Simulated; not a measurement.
# Simulated STM of Ni(100)-p(2x2)-Sb, hollow site

What would an STM show on Ni(100)-p(2x2)-Sb, hollow site at several biases?

Main program and level: unnamed code; plane-wave DFT, PBE, built-in PAW, in the first sound run; inputs show where later runs differ.

Most raw output is cut from this account.

### 1. Set-up

The cell holds 17 atoms: 16 Ni and 1 Sb. Cell: a = 4.978 Å, b = 4.978 Å, c = 24.304 Å, α = 90.0°, β = 90.0°, γ = 90.0°. Vacuum lies along c.

### 2. Relaxing the slab

The structure is relaxed first, because levels and dipoles at a surface follow the positions of the outer atoms.

File input.yaml:

```yaml
crystal:
  lattice:
    - [4.9780317396, 0.0, 0.0]
    - [0.0, 4.9780317396, 0.0]
    - [0.0, 0.0, 24.3038517732]
  atoms:
    - { symbol: Ni, position: [0.25, 0.25, 0.3497388019], spin: 0.7 }
    - { symbol: Ni, position: [0.25, 0.75, 0.3497388019], spin: 0.7 }
    - { symbol: Ni, position: [0.75, 0.25, 0.3497388019], spin: 0.7 }
    - { symbol: Ni, position: [0.75, 0.75, 0.3497388019], spin: 0.7 }
    - { symbol: Ni, position: [0.0, 0.0, 0.4221553067], spin: 0.7 }
    - { symbol: Ni, position: [0.0, 0.5, 0.4221553067], spin: 0.7 }
    - { symbol: Ni, position: [0.5, 0.0, 0.4221553067], spin: 0.7 }
    - { symbol: Ni, position: [0.5, 0.5, 0.4221553067], spin: 0.7 }
    - { symbol: Ni, position: [0.25, 0.25, 0.4945718116], spin: 0.7 }
    - { symbol: Ni, position: [0.25, 0.75, 0.4945718116], spin: 0.7 }
    - { symbol: Ni, position: [0.75, 0.25, 0.4945718116], spin: 0.7 }
    - { symbol: Ni, position: [0.75, 0.75, 0.4945718116], spin: 0.7 }
    - { symbol: Ni, position: [0.0, 0.0, 0.5669883164], spin: 0.7 }
    - { symbol: Ni, position: [0.0, 0.5, 0.5669883164], spin: 0.7 }
    - { symbol: Ni, position: [0.5, 0.0, 0.5669883164], spin: 0.7 }
    - { symbol: Ni, position: [0.5, 0.5, 0.5669883164], spin: 0.7 }
    - { symbol: Sb, position: [0.25, 0.25, 0.6502611981] }
magnetization:
  spin_polarized: true
kpoints:
  mp_grid: { grid: [6, 6, 1] }
hamiltonian:
  xc: pbe
scf:
  occupations: { method: fermi_dirac, width: 0.1 }
  convergence: { dr2_threshold: 1.0e-08 }
efield:
  axis: 3
  dipole_correction: true
  ramp_position: 0.97
  ramp_width: 0.06
relax:
  f_tol: 0.015
  max_steps: 90
  constraints: [{ sites: [0, 1, 2, 3, 4, 5, 6, 7] }]
output:
  write_potential: true
  write_density: true
  volumetric_format: npy
```

The run is started by

```
$ dft run input.yaml --threads 4 --pin off --max-ram 12288MiB --backend cpu --events-out ev --progress --plain --runs-dir out
```

It took 10 min on 4 threads of Arm Neoverse V1, shared host; peak memory 3.1 GiB.

The steps of the relaxation:

| step | energy less that of the first step (eV) | largest force component (eV/Å) |
| --- | --- | --- |
| 1 | 0.0000 | 1.9093 |
| 2 | -0.2372 | 0.2071 |
| 3 | -0.2542 | 0.1203 |
| 4 | -0.2618 | 0.0294 |
| 5 | -0.2619 | 0.0038 |

The run keeps the 8 symmetry operations that it works with, so distortions that break them were not tested.

The atoms that moved most (Å):

| atom | dx | dy | dz | length |
| --- | --- | --- | --- | --- |
| Sb17 | 0.000 | 0.000 | -0.263 | 0.263 |
| Ni13 | -0.023 | -0.023 | -0.013 | 0.035 |
| Ni15 | 0.023 | -0.023 | -0.013 | 0.035 |
| Ni14 | -0.023 | 0.023 | -0.013 | 0.035 |
| Ni16 | 0.023 | 0.023 | -0.013 | 0.035 |
| Ni10 | 0.000 | 0.000 | 0.022 | 0.022 |
| Ni11 | 0.000 | 0.000 | 0.022 | 0.022 |
| Ni12 | 0.000 | 0.000 | -0.013 | 0.013 |

Final coordinates:

```cif
data_structure
_symmetry_space_group_name_H-M 'P 1'
_symmetry_Int_Tables_number 1
_cell_length_a 4.9780
_cell_length_b 4.9780
_cell_length_c 24.3039
_cell_angle_alpha 90.000
_cell_angle_beta 90.000
_cell_angle_gamma 90.000
_cell_volume 602.27
loop_
_atom_site_label
_atom_site_type_symbol
_atom_site_fract_x
_atom_site_fract_y
_atom_site_fract_z
_atom_site_occupancy
Ni1 Ni 0.25000 0.25000 0.34974 1
Ni2 Ni 0.25000 0.75000 0.34974 1
Ni3 Ni 0.75000 0.25000 0.34974 1
Ni4 Ni 0.75000 0.75000 0.34974 1
Ni5 Ni 0.00000 0.00000 0.42216 1
Ni6 Ni 0.00000 0.50000 0.42216 1
Ni7 Ni 0.50000 0.00000 0.42216 1
Ni8 Ni 0.50000 0.50000 0.42216 1
Ni9 Ni 0.25000 0.25000 0.49495 1
Ni10 Ni 0.25000 0.75000 0.49548 1
Ni11 Ni 0.75000 0.25000 0.49548 1
Ni12 Ni 0.75000 0.75000 0.49405 1
Ni13 Ni 0.99537 0.99537 0.56645 1
Ni14 Ni 0.99537 0.50463 0.56645 1
Ni15 Ni 0.50463 0.99537 0.56645 1
Ni16 Ni 0.50463 0.50463 0.56645 1
Sb17 Sb 0.25000 0.25000 0.63944 1
```

Numbers from this step:

* energy at zero smearing: -99914.8048 eV
* total moment: 9.375 μB
* work function, upper face: 4.560 eV
* work function, lower face: 4.893 eV
* dipole along the normal: 0.04564 e·Å
* step between the vacuum levels: -0.3332 eV

Site moment by atom:

| atom | site moment (μB) |
| --- | --- |
| Ni1 | 0.783 |
| Ni2 | 0.754 |
| Ni3 | 0.754 |
| Ni4 | 0.767 |
| Ni5 | 0.690 |
| Ni6 | 0.690 |
| Ni7 | 0.690 |
| Ni8 | 0.690 |
| Ni9 | 0.723 |
| Ni10 | 0.627 |
| Ni11 | 0.627 |
| Ni12 | 0.546 |
| Ni13 | 0.407 |
| Ni14 | 0.407 |
| Ni15 | 0.407 |
| Ni16 | 0.407 |
| Sb17 | -0.018 |

The relaxation took 5 steps and lowered the energy by 0.26 eV; the largest force on the free atoms ends at 0.0038 eV/Å.

The work function of the upper face is 4.56 eV.

### 3. Band densities for the images

This step: plane-wave DFT, PBE, built-in PAW; Tersoff-Hamann images.

In the Tersoff-Hamann model the current follows the density of the states between the Fermi level and the bias, at the tip's place. That density is a faint tail, so the mesh is dense, empty bands are added and converged tightly, and narrow windows give the spectrum.

File input.yaml:

```yaml
crystal:
  lattice:
    - [4.9780317396, 0.0, 0.0]
    - [0.0, 4.9780317396, 0.0]
    - [0.0, 0.0, 24.3038517732]
  atoms:
    - { symbol: Ni, position: [0.25, 0.25, 0.3497388019], spin: 0.7 }
    - { symbol: Ni, position: [0.25, 0.75, 0.3497388019], spin: 0.7 }
    - { symbol: Ni, position: [0.75, 0.25, 0.3497388019], spin: 0.7 }
    - { symbol: Ni, position: [0.75, 0.75, 0.3497388019], spin: 0.7 }
    - { symbol: Ni, position: [0.0, 0.0, 0.4221553067], spin: 0.7 }
    - { symbol: Ni, position: [0.0, 0.5, 0.4221553067], spin: 0.7 }
    - { symbol: Ni, position: [0.5, 0.0, 0.4221553067], spin: 0.7 }
    - { symbol: Ni, position: [0.5, 0.5, 0.4221553067], spin: 0.7 }
    - { symbol: Ni, position: [0.25, 0.25, 0.4949513014], spin: 0.7 }
    - { symbol: Ni, position: [0.25, 0.75, 0.4954818894], spin: 0.7 }
    - { symbol: Ni, position: [0.75, 0.25, 0.4954818894], spin: 0.7 }
    - { symbol: Ni, position: [0.75, 0.75, 0.4940515988], spin: 0.7 }
    - { symbol: Ni, position: [-0.0046323278, -0.0046323278, 0.5664529916], spin: 0.7 }
    - { symbol: Ni, position: [-0.0046323278, 0.5046323278, 0.5664529916], spin: 0.7 }
    - { symbol: Ni, position: [0.5046323278, -0.0046323278, 0.5664529916], spin: 0.7 }
    - { symbol: Ni, position: [0.5046323278, 0.5046323278, 0.5664529916], spin: 0.7 }
    - { symbol: Sb, position: [0.25, 0.25, 0.6394368606] }
magnetization:
  spin_polarized: true
kpoints:
  mp_grid: { grid: [12, 12, 1] }
hamiltonian:
  xc: pbe
scf:
  occupations: { method: fermi_dirac, width: 0.05 }
  convergence: { dr2_threshold: 1.0e-09 }
  n_extra_bands: 33
efield:
  axis: 3
  dipole_correction: true
  ramp_position: 0.97
  ramp_width: 0.06
output:
  band_densities:
    - { e_range: [-0.1, 0] }
    - { e_range: [-0.5, 0] }
    - { e_range: [-1.0, 0] }
    - { e_range: [0, 0.1] }
    - { e_range: [0, 0.5] }
    - { e_range: [0, 1.0] }
    - { e_range: [-2.0, -1.8] }
    - { e_range: [-1.8, -1.6] }
    - { e_range: [-1.6, -1.4] }
    - { e_range: [-1.4, -1.2] }
    - { e_range: [-1.2, -1.0] }
    - { e_range: [-1.0, -0.8] }
    - { e_range: [-0.8, -0.6] }
    - { e_range: [-0.6, -0.4] }
    - { e_range: [-0.4, -0.2] }
    - { e_range: [-0.2, 0.0] }
    - { e_range: [0.0, 0.2] }
    - { e_range: [0.2, 0.4] }
    - { e_range: [0.4, 0.6] }
    - { e_range: [0.6, 0.8] }
    - { e_range: [0.8, 1.0] }
    - { e_range: [1.0, 1.2] }
    - { e_range: [1.2, 1.4] }
    - { e_range: [1.4, 1.6] }
    - { e_range: [1.6, 1.8] }
    - { e_range: [1.8, 2.0] }
  band_residual_tolerance: 0.0001
  dos: { projected: true, e_range: [-5, 4] }
  write_potential: true
  write_density: true
  volumetric_format: npy
```

Wall time 10 min (4 threads); peak memory 6.7 GiB.

This step gave:

```
energy at zero smearing        : -99914.8153 eV
total moment                   : 9.632 μB
work function, upper face      : 4.565 eV
work function, lower face      : 4.911 eV
dipole along the normal        : 0.04739 e·Å
decay constant at -0.1 V       : 1.227 Å⁻¹
decay constant at -0.5 V       : 1.205 Å⁻¹
decay constant at -1 V         : 1.230 Å⁻¹
decay constant at +0.1 V       : 1.213 Å⁻¹
decay constant at +0.5 V       : 1.129 Å⁻¹
decay constant at +1 V         : 1.106 Å⁻¹
step between the vacuum levels : -0.3460 eV
```

Tip height over the top atom over a1 and a2. Constant current at the density 9.332e-07 e/Å^3, sample bias +0.1 V, tip polarisation 0.4 along the up spin.

Ten even steps from '0' (3.51 Å) to '9' (4.27 Å):
```
566777766543222234
455666655432111123
345555554321100112
344455444321000012
344455444321000012
345555554321100112
455666655432111123
566777766543222234
677888877654333345
778888887765444456
788999988765544556
889999998876544567
889999998876555567
889999998876555567
889999998876544567
788999988765544556
778888887765444456
677888877654333345
```
Columns: a1 from 0 to 0.944; rows upwards: a2 from 0 to 0.944.

Tip height over the top atom over a1 and a2. Constant current at the density 8.797e-06 e/Å^3, sample bias +0.5 V.

Ten even steps from '_' (3.46 Å) to '@' (4.31 Å):
```
++****########****++==--::::::::--==
==++++********++++==--::........::--
--====++++++++====--::..________..::
----====++++====----::..________..::
----====++++====----::..________..::
--====++++++++====--::..________..::
==++++********++++==--::........::--
++****########****++==--::::::::--==
****####%%%%####****++==--------==++
**##%%%%%%%%%%%%##****++==----==++**
##%%%%@@@@@@@@%%%%##**++========++**
##%%@@@@@@@@@@@@%%####**++====++**##
%%%%@@@@@@@@@@@@%%%%##**++++++++**##
%%%%@@@@@@@@@@@@%%%%##**++++++++**##
##%%@@@@@@@@@@@@%%####**++====++**##
##%%%%@@@@@@@@%%%%##**++========++**
**##%%%%%%%%%%%%##****++==----==++**
****####%%%%####****++==--------==++
```
Columns: a1 from 0 to 0.944; rows upwards: a2 from 0 to 0.944.

Tip height over the top atom over a1 and a2. Constant current at the density 1.963e-05 e/Å^3, sample bias +1 V, tip polarisation 0.4 along the up spin.

Ten even steps from '_' (3.40 Å) to '@' (4.31 Å):
```
++****########****++==----::::----==
==++************++==--::::....::::--
--==++++++++++++==----::..____..::--
--====++++++++====--::..________..::
--====++++++++====--::..________..::
--==++++++++++++==----::..____..::--
==++************++==--::::....::::--
++****########****++==----::::----==
**####%%%%%%%%####**++==--------==++
####%%%%%%%%%%%%####**++========++**
##%%%%@@@@@@@@%%%%##****++====++****
%%%%@@@@@@@@@@@@%%%%##**++++++++**##
%%%%@@@@@@@@@@@@%%%%##**++++++++**##
%%%%@@@@@@@@@@@@%%%%##**++++++++**##
%%%%@@@@@@@@@@@@%%%%##**++++++++**##
##%%%%@@@@@@@@%%%%##****++====++****
####%%%%%%%%%%%%####**++========++**
**####%%%%%%%%####**++==--------==++
```
Columns: a1 from 0 to 0.944; rows upwards: a2 from 0 to 0.944.

Tip height over the top atom over a1 and a2. Constant current at the density 9.776e-07 e/Å^3, sample bias -0.1 V.

Ten even steps from '_' (3.44 Å) to '@' (4.33 Å):
```
++++****####****++++==--::::::::--==
====++++****++++====--::........::--
--====++++++++====--::..________..::
::--============--::::..________..::
::--============--::::..________..::
--====++++++++====--::..________..::
====++++****++++====--::........::--
++++****####****++++==--::::::::--==
****####%%%%####****++==--::::--==++
**##%%%%%%%%%%%%##**++====----====++
##%%%%@@@@@@@@%%%%##**++========++**
##%%@@@@@@@@@@@@%%##**++++====++++**
%%%%@@@@@@@@@@@@%%%%##**++====++**##
%%%%@@@@@@@@@@@@%%%%##**++====++**##
##%%@@@@@@@@@@@@%%##**++++====++++**
##%%%%@@@@@@@@%%%%##**++========++**
**##%%%%%%%%%%%%##**++====----====++
****####%%%%####****++==--::::--==++
```
Columns: a1 from 0 to 0.944; rows upwards: a2 from 0 to 0.944.

Density over a1 and a2. Constant height 4 Å over the top atom, sample bias -1 V.

Ten even steps from '0' (0.24 × 1e-5 e/Å³) to '9' (2.57 × 1e-5 e/Å³):
```
223344332211000011
112222221110000001
111222211100000000
011111111000000000
011111111000000000
111222211100000000
112222221110000001
223344332211000011
234555543221100112
345666654321111112
456788765432111123
567899876532211223
568999986542211224
568999986542211224
567899876532211223
456788765432111123
345666654321111112
234555543221100112
```
Columns: a1 from 0 to 0.944; rows upwards: a2 from 0 to 0.944.

Table of local density of states 4 A over the top atom by energy, zero at the Fermi level; values in e/(Å³ eV):

| energy (eV) | mean over the cell | over Sb (atom 17) | over Ni (atom 13) |
| --- | --- | --- | --- |
| -1.90 | 8.3e-6 | 2.4e-5 | 7.7e-6 |
| -1.70 | 7.3e-6 | 2.1e-5 | 6.8e-6 |
| -1.50 | 7.2e-6 | 1.9e-5 | 6.7e-6 |
| -1.30 | 8.2e-6 | 2.2e-5 | 7.7e-6 |
| -1.10 | 4.9e-6 | 1.4e-5 | 4.5e-6 |
| -0.90 | 7.3e-6 | 2.1e-5 | 6.8e-6 |
| -0.70 | 9.2e-6 | 2.6e-5 | 8.5e-6 |
| -0.50 | 7.9e-6 | 2.3e-5 | 7.4e-6 |
| -0.30 | 1.1e-5 | 2.9e-5 | 1.1e-5 |
| -0.10 | 1.3e-5 | 3.3e-5 | 1.2e-5 |
| -0.05 | 9.8e-6 | 2.4e-5 | 9.4e-6 |
| 0.05 | 9.1e-6 | 2.0e-5 | 8.9e-6 |
| 0.10 | 1.3e-5 | 2.6e-5 | 1.3e-5 |
| 0.30 | 2.0e-5 | 4.4e-5 | 1.9e-5 |
| 0.50 | 2.3e-5 | 4.8e-5 | 2.3e-5 |
| 0.70 | 2.1e-5 | 4.3e-5 | 2.1e-5 |
| 0.90 | 2.4e-5 | 5.5e-5 | 2.3e-5 |
| 1.10 | 2.0e-5 | 4.6e-5 | 2.0e-5 |
| 1.30 | 1.7e-5 | 3.5e-5 | 1.6e-5 |
| 1.50 | 2.4e-5 | 4.4e-5 | 2.4e-5 |
| 1.70 | 5.6e-5 | 1.1e-4 | 5.5e-5 |
| 1.90 | 5.3e-5 | 1.0e-4 | 5.2e-5 |

The spin polarisation of the vacuum states at 4 A by energy, zero at the Fermi level:

| energy (eV) | mean over the cell | over Sb (atom 17) | over Ni (atom 13) |
| --- | --- | --- | --- |
| -1.90 | 0.377 | 0.362 | 0.375 |
| -1.70 | -0.0875 | -0.139 | -0.0785 |
| -1.50 | -0.456 | -0.471 | -0.452 |
| -1.30 | -0.446 | -0.442 | -0.446 |
| -1.10 | 0.207 | 0.228 | 0.197 |
| -0.90 | 0.380 | 0.395 | 0.374 |
| -0.70 | 0.0814 | 0.111 | 0.0757 |
| -0.50 | -0.227 | -0.254 | -0.222 |
| -0.30 | -0.00342 | -0.0866 | 0.00807 |
| -0.10 | 0.163 | 0.113 | 0.173 |
| -0.05 | 0.281 | 0.228 | 0.290 |
| 0.05 | 0.0709 | -0.0379 | 0.0916 |
| 0.10 | 0.181 | 0.0212 | 0.201 |
| 0.30 | -0.0800 | -0.0559 | -0.0789 |
| 0.50 | 0.0857 | 0.175 | 0.0790 |
| 0.70 | 0.0614 | 0.0668 | 0.0676 |
| 0.90 | -0.448 | -0.461 | -0.446 |
| 1.10 | -0.00162 | 0.199 | -0.0261 |
| 1.30 | 0.275 | 0.227 | 0.278 |
| 1.50 | 0.150 | -0.169 | 0.170 |
| 1.70 | 0.0933 | 0.247 | 0.0786 |
| 1.90 | -0.317 | -0.434 | -0.308 |

States from 0 to 1 eV. Planar mean of the window's density against height over the top atom:

| height over the top atom (Å) | planar mean of the window's density (e/Å³) |
| --- | --- |
| 1.50 | 0.00439 |
| 1.75 | 0.00267 |
| 2.00 | 0.00158 |
| 2.25 | 9.3e-4 |
| 2.50 | 5.4e-4 |
| 2.75 | 3.2e-4 |
| 3.00 | 1.8e-4 |
| 3.25 | 1.1e-4 |
| 3.50 | 6.1e-5 |
| 3.75 | 3.5e-5 |
| 4.00 | 2.0e-5 |
| 4.25 | 1.2e-5 |
| 4.50 | 6.6e-6 |
| 4.75 | 3.8e-6 |
| 5.00 | 2.2e-6 |
| 5.25 | 1.3e-6 |
| 5.50 | 7.3e-7 |
| 5.75 | 4.2e-7 |
| 6.00 | 2.4e-7 |
| 6.25 | 1.4e-7 |
| 6.50 | 8.2e-8 |
| 6.75 | 4.8e-8 |
| 7.00 | 2.8e-8 |

Projected DOS per atom over height of the atomic layer and energy from the Fermi level. Layers: Ni4 Ni4 Ni4 Ni4 Sb from below.

Values in states/eV, 22 rows by 5 columns, each cell a mean:
```
0.09 0.10 0.11 0.13 0.18
0.12 0.14 0.13 0.16 0.26
0.10 0.13 0.13 0.13 0.19
0.17 0.19 0.19 0.18 0.35
0.18 0.21 0.18 0.19 0.46
0.24 0.28 0.24 0.25 0.62
0.25 0.26 0.24 0.26 0.62
0.30 0.30 0.31 0.38 0.94
0.76 0.63 0.64 0.65 1.10
1.90 1.69 1.68 1.33 0.73
2.53 1.53 1.64 2.12 0.54
3.74 3.06 3.04 3.70 0.49
3.92 2.46 2.22 3.23 0.61
3.10 2.51 2.74 2.96 0.84
2.41 1.86 2.10 2.57 1.36
2.19 2.53 2.37 2.29 1.29
1.48 1.78 1.71 1.79 0.84
1.27 2.11 1.99 1.42 0.53
0.93 1.62 1.53 1.00 0.62
0.68 1.56 1.60 0.87 0.61
0.40 0.81 0.84 0.48 0.34
0.21 0.41 0.41 0.24 0.15
```
Columns: height of the atomic layer (Å) from 8.5 to 15.5; rows upwards: energy from the Fermi level (eV) from -4.97 to 3.92.

Site moment by atom:

| atom | site moment (μB) |
| --- | --- |
| Ni1 | 0.797 |
| Ni2 | 0.756 |
| Ni3 | 0.756 |
| Ni4 | 0.771 |
| Ni5 | 0.711 |
| Ni6 | 0.711 |
| Ni7 | 0.711 |
| Ni8 | 0.711 |
| Ni9 | 0.752 |
| Ni10 | 0.658 |
| Ni11 | 0.658 |
| Ni12 | 0.567 |
| Ni13 | 0.426 |
| Ni14 | 0.426 |
| Ni15 | 0.426 |
| Ni16 | 0.426 |
| Sb17 | -0.018 |

Spin density in the ca plane at fractional y = 0.250, with atoms of Ni and Sb within 0.2 Å of it.

Ten even steps from '0' (0.0 e/Å³) to '9' (2.4 e/Å³), each cell a mean:
```
00000000000000000000000000000000000000000000
00000100000000010000000000000000000000000000
00002730000000362000000000000000000000000000
00002730000000362000000000000000000000000000
00000100000000010000000000000000000000000000
00000000000000000000000000000000000000000000
00000000000000000000000000000000000000000000
00000000000000000000000000000000000000000000
00001310000000231000000000000000000000000000
00002940000000492000000000000000000000000000
00001310000000231000000000000000000000000000
00000000000000000000000000000000000000000000
00000000000000000000000000000000000000000000
```
Columns run along c (16.0 Å, from fractional 0.27 to 0.93 of the cell), rows up along a (5.0 Å). Atoms in or near the plane, at fractional coordinates: Ni at (0.35, 0.25), Ni at (0.35, 0.75), Ni at (0.49, 0.25), Ni at (0.50, 0.75), Sb at (0.64, 0.25).

Band density in the ca plane at fractional y = 0.250, with atoms of Ni and Sb within 0.2 Å of it.

Ten steps, logarithmic in the rise over the least value, from '0' (0.00 Å⁻³) to '9' (0.47 Å⁻³), each cell a mean:
```
00011110000000111000000000000000000000000000
00123531000002443100000000000000000000000000
00247984100014796200000000000000000000000000
00247984100014796200000000000000000000000000
00123541000002453100000000000000000000000000
00011110000000111000000000000000000000000000
00011000000000000000000001000000000000000000
00112221000001232000000000110000000000000000
00135763100003685200000000010000000000000000
01247985100014896200000011011000000000000000
00135763100003675200000000010000000000000000
00112210000001222000000000110000000000000000
00011000000000000000000011000000000000000000
```
Columns run along c (16.0 Å, from fractional 0.27 to 0.93 of the cell), rows up along a (5.0 Å). Atoms in or near the plane, at fractional coordinates: Ni at (0.35, 0.25), Ni at (0.35, 0.75), Ni at (0.49, 0.25), Ni at (0.50, 0.75), Sb at (0.64, 0.25).

(Continued in part 2 of 2.)

[Logs are printed without paths, hosts, clocks, repeated set-up lines and the standing remarks that a program may print on its own settings, such as how far it seeks lower states.]

[Hosts, paths, dates, database ids (printed as entryN), source tags and the programs' standing remarks are cut or masked in the printed files.]
